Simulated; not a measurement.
# Phonons of NbAgB in the AlB2 type

The plan: relax NbAgB in the AlB2 type, check its phonons, and, if the lattice is stable, compute its Eliashberg function and ρ(T).

Program: an electronic-structure code. Level of theory: DFT LDA, scalar-relativistic, plane waves, PAW; PAW set soft_1. Results are calculated unless marked as measured.

The structure was built from a prototype and need not be the compound's stable phase.

**1. Set-up**

It takes space group P-6m2 (No. 187, hexagonal). Conventional cell: a = 3.590 Å, b = 3.590 Å, c = 3.769 Å, α = 90.00°, β = 90.00°, γ = 120.00°. Nearest to Nb lie 6 B at 2.80 Å and 6 Ag at 2.80 Å. Nearest to B lie 3 Ag at 2.07 Å and 6 Nb at 2.80 Å. Nearest to Ag lie 3 B at 2.07 Å and 6 Nb at 2.80 Å. Farther neighbours are not listed.

**2. Relaxing cell and atoms**

Lattice constant and positions set the bands and the force constants, so the cell is relaxed first.

Contents of input.yaml:

```yaml
crystal:
  lattice:
    - [3.59, 0.0, 0.0]
    - [-1.795, 3.10903, 0.0]
    - [0.0, 0.0, 3.7695]
  atoms:
    - { symbol: Nb, position: [0.0, 0.0, 0.0] }
    - { symbol: B, position: [0.33333333, 0.66666667, 0.5] }
    - { symbol: Ag, position: [0.66666667, 0.33333333, 0.5] }
kpoints:
  mp_grid: { grid: [9, 9, 8] }
hamiltonian:
  xc: lda
  pseudopotentials: { kind: paw, paw: { folder: soft_1 }, xc_functional: pbe }
scf:
  occupations: { method: gaussian, width: 0.1 }
output:
  forces: true
  stress: true
  eigenvalues: true
relax:
  adjacent_minimum: "off"
  f_tol: 0.005
  max_steps: 80
  cell: { stress_tol: 0.05 }
```

Run with:

```
> dft run input.yaml --threads 4 --pin off --max-ram 12288MiB --backend cpu --events-out ev --progress --plain --runs-dir out
```

Numbers of over 12 decimals in the logs are rounded to 6 here.

The program printed:

```text
Engine: dft, aarch64-unknown-linux-gnu
Pseudopotentials: kind: paw
Pseudopotential: Nb, paw, valence charge 13, recommended cutoff 420 eV (normal), soft_1/Nb.paw
Pseudopotential: B, paw, valence charge 3, recommended cutoff 420 eV (normal), soft_1/B.paw
Pseudopotential: Ag, paw, valence charge 19, recommended cutoff 420 eV (normal), soft_1/Ag.paw
Functional definition: SPW92
  exchange = slater_x
  correlation = pw_c
Crystal: 3 atoms, lattice volume = 42.073 Å³
Basis set: ecut = 420 eV, 799 PW (Γ)
Bands: 22, of which v1, the nominal top of the filled ones, is band 18 counted from 1 (17 counted from 0)
Symmetry: 12 space group operations
Space group: P-6m2 (ITA 187), of the structure as read, at distance tolerance 3.5e-5 Å
k-points: 60 of 648 (time reversal used)
Non-local potential: Nb, projectors of the file, l = 0: 3, l = 1: 2, l = 2: 2, l = 3: 1
Non-local potential: B, projectors of the file, l = 0: 2, l = 1: 2, l = 2: 1
Non-local potential: Ag, projectors of the file, l = 0: 3, l = 1: 2, l = 2: 2, l = 3: 1
PAW form: soft (Blöchl's): semilocal exchange-correlation on the pseudo side does not see the compensation charge
PAW frozen core: Nb, regenerated for the run's functional, and the local potential with it (the file was generated under x = pbe(κ = 0.804, μ = 0.219515), c = pbe(β = 0.066725))
PAW frozen core: B, regenerated for the run's functional, and the local potential with it (the file was generated under x = pbe(κ = 0.804, μ = 0.219515), c = pbe(β = 0.066725))
PAW frozen core: Ag, regenerated for the run's functional, and the local potential with it (the file was generated under x = pbe(κ = 0.804, μ = 0.219515), c = pbe(β = 0.066725))
PAW one-centre angular grid: Nb, 590 points (default); XC on 64 Gauss nodes
PAW one-centre angular grid: B, 110 points (default); XC on 64 Gauss nodes
PAW one-centre angular grid: Ag, 590 points (default); XC on 64 Gauss nodes
Initial density: superposition of atomic densities (chi_scale 0.1, normalization cell, long waves kept (reshape's long-wave potential 0.00 eV rms))
Initial wavefunctions: pseudopotential atomic-orbital guess
Functional: x = slater, c = lda
SCF iter   1: F=—  HF=-12052.889576 eV  |F-HF|=—  |Δ(HF+E_count)|=         —  Δρ=1.80e-1  dr2=1.70e1  ethr=3.10e-3  ⟨swp⟩=4.1  Hψ=4881  notcnv=0
preconditioner: auto → Kerker (q_TF=auto, 2.646 Å⁻¹)  [metal: Δε(μ)=0.050 eV  Ē_g=6.952 eV  σ=0.100 eV  W_gap=0.27  n_scr=20 (ndim 8)  ℏωp=25.0 eV  f_vac=0.000  D(μ)=1.77/eV (n_scr^D=20)]
SCF iter   2: F=—  HF=-12049.789631 eV  |F-HF|=—  |Δ(HF+E_count)|=    3.10e0  Δρ=7.28e-2  dr2=3.26e0  ethr=3.10e-3  ⟨swp⟩=2.0  Hψ=3113  notcnv=0  defer=10
SCF iter   3: F=—  HF=-12048.978486 eV  |F-HF|=—  |Δ(HF+E_count)|=   8.11e-1  Δρ=1.72e-2  dr2=1.84e-1  ethr=3.10e-3  ⟨swp⟩=2.0  Hψ=2391  notcnv=0  defer=13
SCF iter   4: F=—  HF=-12048.933715 eV  |F-HF|=—  |Δ(HF+E_count)|=   4.48e-2  Δρ=4.37e-3  dr2=1.05e-2  ethr=5.24e-4  ⟨swp⟩=2.0  Hψ=2083  notcnv=0  defer=11
SCF iter   5: F=—  HF=-12048.931051 eV  |F-HF|=—  |Δ(HF+E_count)|=   2.66e-3  Δρ=6.93e-4  dr2=3.03e-4  ethr=2.99e-5  ⟨swp⟩=1.6  Hψ=2037  notcnv=0  defer=11
SCF iter   6: F=—  HF=-12048.930966 eV  |F-HF|=—  |Δ(HF+E_count)|=   8.50e-5  Δρ=1.81e-4  dr2=2.17e-5  ethr=8.66e-7  ⟨swp⟩=2.3  Hψ=1931  notcnv=0  defer=11
SCF iter   7: F=—  HF=-12048.930954 eV  |F-HF|=—  |Δ(HF+E_count)|=   1.20e-5  Δρ=4.96e-5  dr2=1.18e-6  ethr=6.20e-8  ⟨swp⟩=2.1  Hψ=1589  notcnv=0  defer=11
SCF iter   8: F=-12048.930954 eV  HF=-12048.930954 eV  |F-HF|=8.50e-9  |Δ(HF+E_count)|=   2.39e-7  Δρ=9.44e-6  dr2=3.44e-8  ethr=2.86e-10  ⟨swp⟩=5.8  Hψ=5715  notcnv=0
SCF 1 converged in 8 iterations: F = -12048.930954 eV  dr2 = 3.44e-8
  greatest PAW one-centre occupation: 1.002 electrons in one spin orbital (limit 2), on the Ag atom at site 2 (counted from 0), in its partial waves of l = 0
relax step   1: F+E_penalty+E_count = -12048.93095367 eV  Δ(F+E_penalty+E_count) = +0.000e0 eV  max|allowed force component| = 1.234e-16 eV/Å  Δτ_max = 0.0000 Å  P = -5.113 GPa  Ω = 42.073 Å³  (8 SCF iters, dr2 threshold 1.00e-7 eV, accepted)
Crystal: 3 atoms, lattice volume = 40.297 Å³
Basis set: ecut = 420 eV, 767 PW (Γ)
Initial density: handed on by an earlier stage of this run
Initial wavefunctions: those handed on with the density
iter 1 solved again at ethr=9.76e-5 eV; its pass at ethr=3.10e-3 eV (dr2=3.42e-2 eV) is discarded
SCF iter   1: F=—  HF=-12049.105495 eV  |F-HF|=—  |Δ(HF+E_count)|=         —  Δρ=7.95e-3  dr2=3.39e-2  ethr=9.76e-5  ⟨swp⟩=1.0  Hψ=6811  notcnv=0
preconditioner: auto → none  [metal: Δε(μ)=0.021 eV  Ē_g=7.632 eV  σ=0.100 eV  W_gap=0.12  n_scr=8 (ndim 8)  ℏωp=25.5 eV  f_vac=0.000  D(μ)=1.50/eV (n_scr^D=8)]
SCF iter   2: F=—  HF=-12049.096857 eV  |F-HF|=—  |Δ(HF+E_count)|=   8.64e-3  Δρ=2.53e-3  dr2=1.84e-3  ethr=9.69e-5  ⟨swp⟩=2.0  Hψ=1834  notcnv=0
SCF iter   3: F=—  HF=-12049.096450 eV  |F-HF|=—  |Δ(HF+E_count)|=   4.07e-4  Δρ=8.32e-4  dr2=1.88e-4  ethr=5.26e-6  ⟨swp⟩=2.4  Hψ=2222  notcnv=0
SCF iter   4: F=—  HF=-12049.096409 eV  |F-HF|=—  |Δ(HF+E_count)|=   4.11e-5  Δρ=1.81e-4  dr2=7.17e-6  ethr=5.37e-7  ⟨swp⟩=2.2  Hψ=1794  notcnv=0
iter 5 did not close the SCF: its close was put off for the readings that it lacked (scf_convergence_deferred on its scf_iter line)
SCF iter   5: F=-12049.096408 eV  HF=-12049.096408 eV  |F-HF|=4.82e-8  |Δ(HF+E_count)|=   5.89e-7  Δρ=2.90e-5  dr2=1.85e-7  ethr=2.05e-8  ⟨swp⟩=2.8  Hψ=2420  notcnv=0
SCF iter   6: F=-12049.096408 eV  HF=-12049.096408 eV  |F-HF|=6.40e-9  |Δ(HF+E_count)|=   6.96e-9  Δρ=6.17e-6  dr2=1.21e-8  ethr=5.30e-10  ⟨swp⟩=2.1  Hψ=4499  notcnv=0
SCF 2 converged in 6 iterations: F = -12049.096408 eV  dr2 = 1.21e-8
relax step   2: F+E_penalty+E_count = -12049.09640802 eV  Δ(F+E_penalty+E_count) = -1.655e-1 eV  max|allowed force component| = 1.419e-16 eV/Å  Δτ_max = 0.0000 Å  P = +1.902 GPa  Ω = 40.297 Å³  energy of the carried Pulay correction = +6.836e-4 eV  (6 SCF iters, dr2 threshold 3.00e-7 eV, accepted)
Crystal: 3 atoms, lattice volume = 40.510 Å³
Basis set: ecut = 420 eV, 779 PW (Γ)
iter 1 solved again at ethr=1.34e-4 eV; its pass at ethr=3.10e-3 eV (dr2=4.70e-2 eV) is discarded
SCF iter   1: F=—  HF=-12049.228428 eV  |F-HF|=—  |Δ(HF+E_count)|=         —  Δρ=9.42e-3  dr2=4.75e-2  ethr=1.34e-4  ⟨swp⟩=1.0  Hψ=7258  notcnv=0
preconditioner: auto → none  [metal: Δε(μ)=0.029 eV  Ē_g=7.604 eV  σ=0.100 eV  W_gap=0.16  n_scr=8 (ndim 8)  ℏωp=25.4 eV  f_vac=0.000  D(μ)=1.29/eV (n_scr^D=8)]
SCF iter   2: F=—  HF=-12049.215404 eV  |F-HF|=—  |Δ(HF+E_count)|=   1.30e-2  Δρ=2.94e-3  dr2=3.16e-3  ethr=1.34e-4  ⟨swp⟩=2.0  Hψ=1816  notcnv=0
[...]
relax step   6: F+E_penalty+E_count = -12049.23177296 eV  Δ(F+E_penalty+E_count) = -1.652e-3 eV  max|allowed force component| = 9.869e-17 eV/Å  Δτ_max = 0.0000 Å  P = -0.152 GPa  Ω = 39.925 Å³  energy of the carried Pulay correction = +5.591e-4 eV  (6 SCF iters, dr2 threshold 2.84e-7 eV, accepted)
relax step   7: F+E_penalty+E_count = -12049.23561192 eV  Δ(F+E_penalty+E_count) = -3.839e-3 eV  max|allowed force component| = 3.454e-16 eV/Å  Δτ_max = 0.0000 Å  P = +0.058 GPa  Ω = 39.755 Å³  energy of the carried Pulay correction = +5.679e-4 eV  (6 SCF iters, dr2 threshold 3.00e-7 eV, accepted)
relax step   8: F+E_penalty+E_count = -12049.24388608 eV  Δ(F+E_penalty+E_count) = -8.274e-3 eV  max|allowed force component| = 1.419e-16 eV/Å  Δτ_max = 0.0000 Å  P = +1.213 GPa  Ω = 39.285 Å³  energy of the carried Pulay correction = +6.376e-4 eV  (6 SCF iters, dr2 threshold 3.00e-7 eV, accepted)
relax step   9: F+E_penalty+E_count = -12049.24588021 eV  Δ(F+E_penalty+E_count) = -1.994e-3 eV  max|allowed force component| = 4.318e-17 eV/Å  Δτ_max = 0.0000 Å  P = -0.075 GPa  Ω = 39.652 Å³  energy of the carried Pulay correction = +5.509e-4 eV  (6 SCF iters, dr2 threshold 3.00e-7 eV, accepted)
relax step  10: F+E_penalty+E_count = -12049.24866311 eV  Δ(F+E_penalty+E_count) = -2.783e-3 eV  max|allowed force component| = 2.035e-16 eV/Å  Δτ_max = 0.0000 Å  P = -0.053 GPa  Ω = 39.562 Å³  energy of the carried Pulay correction = +5.450e-4 eV  (6 SCF iters, dr2 threshold 3.00e-7 eV, accepted)
relax step  11: F+E_penalty+E_count = -12049.24872462 eV  Δ(F+E_penalty+E_count) = -6.151e-5 eV  max|allowed force component| = 2.714e-16 eV/Å  Δτ_max = 0.0000 Å  P = -0.025 GPa  Ω = 39.564 Å³  energy of the carried Pulay correction = +5.488e-4 eV  (6 SCF iters, dr2 threshold 4.23e-8 eV, accepted)
relax step  12: F+E_penalty+E_count = -12049.25230556 eV  Δ(F+E_penalty+E_count) = -3.581e-3 eV  max|allowed force component| = 3.454e-16 eV/Å  Δτ_max = 0.0000 Å  P = +0.075 GPa  Ω = 39.564 Å³  stress off target by 1.42e-1 GPa  SCF on the basis re-selected at this cell (its energy is not comparable with the rows above)  (6 SCF iters)
relax step  13: F+E_penalty+E_count = -12049.25233789 eV  Δ(F+E_penalty+E_count) = -3.232e-5 eV  max|allowed force component| = 9.252e-17 eV/Å  Δτ_max = 0.0000 Å  P = -0.002 GPa  Ω = 39.571 Å³  energy of the carried Pulay correction = -1.332e-5 eV  (6 SCF iters, dr2 threshold 5.01e-8 eV, accepted)
iter 1 solved again at ethr=1.98e-8 eV; its pass at ethr=3.10e-3 eV (dr2=6.93e-6 eV) is discarded
SCF iter   1: F=—  HF=-12049.252346 eV  |F-HF|=—  |Δ(HF+E_count)|=         —  Δρ=2.75e-6  dr2=3.36e-10  ethr=1.98e-8  ⟨swp⟩=3.0  Hψ=8747  notcnv=0
eigensolver tolerance schedule: the retry pair's looser diagonalisation over-reported the residual by 20607.40 of it (diagonalisation noise at 0.15 of the residual, at the tolerance the schedule requests for it); recorded, not acted on — ethr = c·dr2/N_el stays at c = 1.0e-1
preconditioner: auto → none  [metal: Δε(μ)=0.033 eV  Ē_g=7.622 eV  σ=0.100 eV  W_gap=0.18  n_scr=8 (ndim 8)  ℏωp=25.7 eV  f_vac=0.000  D(μ)=1.55/eV (n_scr^D=8)]
SCF iter   2: F=—  HF=-12049.252352 eV  |F-HF|=—  |Δ(HF+E_count)|=   6.48e-6  Δρ=1.40e-6  dr2=9.52e-11  ethr=1.00e-12  ⟨swp⟩=3.0  Hψ=2988  notcnv=0
iter 3 did not close the SCF: its close was put off for the readings that it lacked (scf_convergence_deferred on its scf_iter line)
SCF iter   3: F=-12049.252352 eV  HF=-12049.252352 eV  |F-HF|=1.82e-12  |Δ(HF+E_count)|=  2.31e-10  Δρ=3.42e-7  dr2=1.94e-11  ethr=1.00e-12  ⟨swp⟩=1.8  Hψ=1722  notcnv=0
iter 4 did not close the SCF: its close was put off for the readings that it lacked (scf_convergence_deferred on its scf_iter line)
SCF iter   4: F=-12049.252352 eV  HF=-12049.252352 eV  |F-HF|=3.64e-12  |Δ(HF+E_count)|=  9.09e-12  Δρ=5.74e-8  dr2=1.09e-12  ethr=1.00e-12  ⟨swp⟩=1.0  Hψ=1320  notcnv=0
iter 5 did not close the SCF: its close was put off for the readings that it lacked (scf_convergence_deferred on its scf_iter line)
SCF iter   5: F=-12049.252352 eV  HF=-12049.252352 eV  |F-HF|=0.00e0  |Δ(HF+E_count)|=    0.00e0  Δρ=2.58e-8  dr2=2.37e-13  ethr=1.00e-12  ⟨swp⟩=1.0  Hψ=1320  notcnv=0
iter 6 did not close the SCF: its close was put off for the readings that it lacked (scf_convergence_deferred on its scf_iter line)
SCF iter   6: F=-12049.252352 eV  HF=-12049.252352 eV  |F-HF|=0.00e0  |Δ(HF+E_count)|=    0.00e0  Δρ=5.03e-9  dr2=5.71e-15  ethr=1.00e-12  ⟨swp⟩=1.0  Hψ=1320  notcnv=0
SCF iter   7: F=-12049.252352 eV  HF=-12049.252352 eV  |F-HF|=0.00e0  |Δ(HF+E_count)|=  3.64e-12  Δρ=3.95e-10  dr2=5.68e-17  ethr=1.00e-12  ⟨swp⟩=2.0  Hψ=3708  notcnv=0
SCF 14 converged in 7 iterations: F = -12049.252352 eV  dr2 = 5.68e-17
relax step  14: F+E_penalty+E_count = -12049.25235203 eV  Δ(F+E_penalty+E_count) = -1.414e-5 eV  max|allowed force component| = 1.234e-16 eV/Å  Δτ_max = 0.0000 Å  P = -0.002 GPa  Ω = 39.571 Å³  stress off target by 2.68e-3 GPa  SCF on the basis re-selected at this cell (its energy is not comparable with the rows above)  (7 SCF iters)
basis re-selected at this cell: Δ(F+E_penalty+E_count) = -1.414e-5 eV, ΔP = -0.000 GPa vs the last step (what re-selecting the basis moved, of the pressure what is left beyond the Pulay correction that the steps carried, after the strain that the cell walked since its last selection, with what the two solves' SCF thresholds leave and, on support functions, any second-order correction that the steps lacked; it is no m [...]
SCF converged after 7 iterations
Free energy (F): -12049.252352 eV
Harris-Foulkes:  -12049.252352 eV  (|F-HF|=0.00e0)
Internal energy: -12049.244606 eV  (E = F + TS)
E sigma→0 (E₀):  -12049.248479 eV
Entropy (-TS):   -0.007746 eV (-2.582 meV/atom)
Fermi energy:    18.059531 eV
--- Per-component energies (eV) ---
  E_band       = -293.088746
  E_kinetic    = 885.325175
  E_local      = -3072.416129  (includes V_loc(G=0)·N_el)
  E_nonlocal   = 144.621005
  E_hartree    = 1405.315793
  E_xc         = -356.512950
  E_vxc        = -441.442791  (∫ρ·V_xc dr)
  E_paw        = -6865.705118  (= ΣΔE_a)
  E_vpaw       = -619.808018  (= ΣTr[D̂ρ^β])
  E_aug_tail   = 0.000426  (compensation charges beyond the density's cutoff)
  E_ewald      = -4191.069143
  E_core_change = 1.196336  (= ΣΔE_core)
  E_smearing   = -0.007746  (= −TS)
  E_closure    = 0.000000  (closes the sum)
  Σ components = -12049.252352   (vs F -12049.252352, Δ=0.00e0)
--- Forces (eV/Å), atoms counted from 1 ---
  atom   1  Nb     0.00000000    -0.00000000     0.00000000
  atom   2  B      0.00000000    -0.00000000     0.00000000
  atom   3  Ag     0.00000000     0.00000000     0.00000000
  max |Σ_I F_I| component: 1.48e-16 eV/Å
--- Stress (GPa, compression-positive) ---
       -0.002353       0.000000       0.000000
       -0.000000      -0.002353       0.000000
        0.000000       0.000000      -0.002678
  P = ⅓ Tr σ = -0.0025 GPa (-0.025 kbar)
--- Band table (eV; the first three rows and the last of 60) ---
  k-point 0: bands = [... 14 lower, 15.7898, 15.7898, 16.3421, 19.9220, 19.9220, 20.5154, 21.5582, 22.9962]
  k-point 1: bands = [... 14 lower, 16.0912, 16.0912, 16.6424, 19.4907, 19.4907, 19.7923, 21.6366, 23.1379]
  k-point 2: bands = [... 14 lower, 16.5909, 16.8851, 16.8851, 18.8450, 18.8450, 19.4534, 21.7492, 22.5874]
  k-point 59: bands = [... 14 lower, 14.6555, 15.3281, 16.3298, 16.6145, 20.6599, 21.3253, 21.7314, 21.8284]
--- Relaxed structure (12 steps of the walk, 12 accepted, 2 SCFs on fresh bases) ---
  F+E_penalty+E_count = -12049.25235203 eV   max|allowed force component| = 1.234e-16 eV/Å   (the final SCF, on the basis selected at the relaxed cell)
  cell:  # Å, volume = 39.5711 Å³
    - [3.889214, 0, 0.0]
    - [-1.944607, 3.368158, 0.0]
    - [0.0, 0.0, 3.020810]
  atoms:
    - { symbol: Nb, position: [0, 0, 0.0] }
    - { symbol: B, position: [0.333333, 0.666667, 0.5] }
    - { symbol: Ag, position: [0.666667, 0.333333, 0.5] }
```

The job ended after 18 s (4 threads of Arm Neoverse V2, shared host; peak memory 0.48 GiB).

The steps of the relaxation:

```
step  energy less that of the first step (eV)  largest force component (eV/Å)  pressure (GPa)  volume (Å³)
   1                                   0.0000                          0.0000           -5.11        42.07
   2                                  -0.1655                          0.0000            1.90        40.30
   3                                  -0.2838                          0.0000           -1.70        40.51
   4                                  -0.2971                          0.0000            1.04        39.84
   5                                  -0.2992                          0.0000            0.12        39.95
   6                                  -0.3008                          0.0000           -0.15        39.93
   7                                  -0.3047                          0.0000            0.06        39.76
   8                                  -0.3129                          0.0000            1.21        39.28
   9                                  -0.3149                          0.0000           -0.07        39.65
  10                                  -0.3177                          0.0000           -0.05        39.56
  11                                  -0.3178                          0.0000           -0.02        39.56
 12*                                  -0.3214                          0.0000            0.07        39.56
  13                                  -0.3214                          0.0000            0.00        39.57
 14*                                  -0.3214                          0.0000            0.00        39.57
```

Relaxation steps marked * repeat the geometry before them on a plane-wave basis chosen anew for their cell, so energy and pressure can jump there.

Forces are held to the 12 operations that the run works with; a distortion that breaks them can't arise in this run.

| cell as run | before | after | change |
| --- | --- | --- | --- |
| a (Å) | 3.590 | 3.889 | +8.3 % |
| b (Å) | 3.590 | 3.889 | +8.3 % |
| c (Å) | 3.769 | 3.021 | -19.9 % |
| volume (Å³/atom) | 14.02 | 13.19 | -5.9 % |

The relaxed structure:

```xyz
3
Lattice="3.8892 0.0000 0.0000 -1.9446 3.3682 0.0000 0.0000 0.0000 3.0208" Properties=species:S:1:pos:R:3 pbc="T T T"
Nb    0.0000    0.0000    0.0000
B     0.0000    2.2454    1.5104
Ag    1.9446    1.1227    1.5104
```

This step gave:

```
pressure          : -0.002461 GPa
volume per atom   : 13.19 Å³/atom
metallic on mesh  : yes
gap on the k-mesh : 0 eV
```

The largest force is now zero by symmetry and the largest stress component 0.0027 GPa.

**3. Tight relaxation**

No force is left; the cell is relaxed once more with another smearing and tight thresholds.

input.yaml, the sections that differ from step 2:

```yaml
crystal:
  lattice:
    - [3.8892140676, 0.0, 0.0]
    - [-1.9446070338, 3.3681581833, 0.0]
    - [0.0, 0.0, 3.0208098174]
  atoms:
    - { symbol: Nb, position: [0.0, 0.0, 0.0] }
    - { symbol: B, position: [0.3333333333, 0.6666666667, 0.5] }
    - { symbol: Ag, position: [0.6666666667, 0.3333333333, 0.5] }
kpoints:
  mp_grid: { grid: [9, 9, 10] }
scf:
  occupations: { method: methfessel_paxton, width: 0.2 }
relax:
  adjacent_minimum: "off"
  f_tol: 0.001
  max_steps: 60
  cell: { stress_tol: 0.01 }
# hamiltonian, output: as in step 2
```

The program printed:

```text
[the first part of the log is left out]
  E_paw        = -6865.721312  (= ΣΔE_a)
  E_vpaw       = -619.835539  (= ΣTr[D̂ρ^β])
  E_aug_tail   = 0.000426  (compensation charges beyond the density's cutoff)
  E_ewald      = -4191.212434
  E_core_change = 1.196336  (= ΣΔE_core)
  E_smearing   = 0.000651  (= −TS)
  E_closure    = -0.000000  (closes the sum)
  Σ components = -12049.252881   (vs F -12049.252881, Δ=0.00e0)
[...]
--- Stress (GPa, compression-positive) ---
        0.000239       0.000000       0.000000
        0.000000       0.000239       0.000000
        0.000000       0.000000      -0.001289
  P = ⅓ Tr σ = -0.0003 GPa (-0.003 kbar)
--- Band table (eV; the first three rows and the last of 72) ---
[...]
--- Relaxed structure (4 steps of the walk, 4 accepted, 1 SCFs on fresh bases) ---
[...]
cell:  # Å, volume = 39.5598 Å³
    - [3.892265, 0.0, 0.0]
    - [-1.946132, 3.370800, 0.0]
    - [0.0, 0.0, 3.015217]
  atoms:
    - { symbol: Nb, position: [0, 0, 0.0] }
    - { symbol: B, position: [0.333333, 0.666667, 0.500000] }
    - { symbol: Ag, position: [0.666667, 0.333333, 0.500000] }
```

The job ended after 6.9 s (4 threads; peak memory 0.48 GiB; 25 s of CPU time).

The steps of the relaxation:

```csv
step,energy less that of the first step (eV),largest force component (eV/Å),pressure (GPa),volume (Å³)
1,0.0000,0.0000,-0.02,39.57
2,-0.0001,0.0000,0.17,39.53
3,-0.0001,0.0000,-0.05,39.57
4,-0.0001,0.0000,0.00,39.56
5,-0.0001,0.0000,0.00,39.56
```

The log counts 1 steps on a newly chosen plane-wave basis, not all of them marked here; energy and pressure can jump at such steps.

| conventional cell, symmetrised | before | after | change |
| --- | --- | --- | --- |
| a (Å) | 3.889 | 3.892 | +0.1 % |
| b (Å) | 3.889 | 3.892 | +0.1 % |
| c (Å) | 3.021 | 3.015 | -0.2 % |
| volume (Å³/atom) | 13.19 | 13.19 | -0.0 % |

Final coordinates:

```
Nb B Ag
1.0
     3.89226    0.00000    0.00000
    -1.94613    3.37080    0.00000
     0.00000    0.00000    3.01522
Nb B Ag
1 1 1
Direct
  0.00000 0.00000 0.00000
  0.33333 0.66667 0.50000
  0.66667 0.33333 0.50000
```

Numbers from this step:

```yaml
pressure: -2.70e-4 GPa
```

The largest force is now zero by symmetry and the largest stress component 0.0013 GPa, small enough for phonons.

(Part 1 of 3 ends here.)

[Logs are printed without paths, hosts, clocks, repeated set-up lines and the standing remarks that a program may print on its own settings, such as how far it seeks lower states.]

[Hosts, paths, dates, database ids (printed as entryN), source tags and the programs' standing remarks are cut or masked in the printed files.]
